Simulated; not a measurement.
**How Os(0001) screens a field**

The cell holds 7 atoms: 7 Os. Its edges and angles: a = 2.740 Å, b = 2.740 Å, c = 30.979 Å, α = 90.0°, β = 90.0°, γ = 60.0°. Vacuum lies along c.

```xyz
7
Lattice="2.7400 0.0000 0.0000 1.3700 2.3729 0.0000 0.0000 0.0000 30.9794" Properties=species:S:1:pos:R:3
Os    0.0000    0.0000    9.0000
Os    2.7400    1.5819   11.1632
Os    0.0000    0.0000   13.3265
Os    2.7400    1.5819   15.4897
Os    0.0000    0.0000   17.6529
Os    2.7400    1.5819   19.8162
Os    0.0000    0.0000   21.9794
```

```yaml
method: plane-wave DFT, PBE, built-in PAW (and 1 further level or step)
program: unnamed code
settings_of_one_run: cutoff 420 eV, 24×24×1 k-mesh, Fermi-Dirac occupations, smearing width 0.1 eV, metal Os, face 0001, 7 layers
cost: 10 runs, 5.7 min in all on 4 threads of Arm Neoverse V1, shared host (the runs of this entry)
notes: The program’s warnings: xc potential rough in thin density. The atoms are held at bulk positions with the tabulated experimental lattice constant.
work_function: 5.37 eV
image_plane_upper_face: 1.76 Å
induced_electrons_on_the_upper_face_over_eps_0e: -1.00
equivalent_conductor_thickness_p_eps_0ae: 16.5 Å
inner_field_over_outer_field: -1.6e-4
```

The induced charge has its centre 1.76 Å outside the outermost atoms; this is the plane from which a capacitor's gap or an image potential counts. The equivalent conductor thickness exceeds the distance between the outer atoms by 3.54 Å, about the sum of the two image-plane distances.

[Logs are printed without paths, hosts, clocks, repeated set-up lines and the standing remarks that a program may print on its own settings, such as how far it seeks lower states.]

[Hosts, paths, dates, database ids (printed as entryN), source tags and the programs' standing remarks are cut or masked in the printed files.]

[Maps of the electrostatic potential energy from the program leave out the sawtooth potential of an applied field or a dipole correction, so their vacuum need not be flat; planar profiles and work functions include it.]
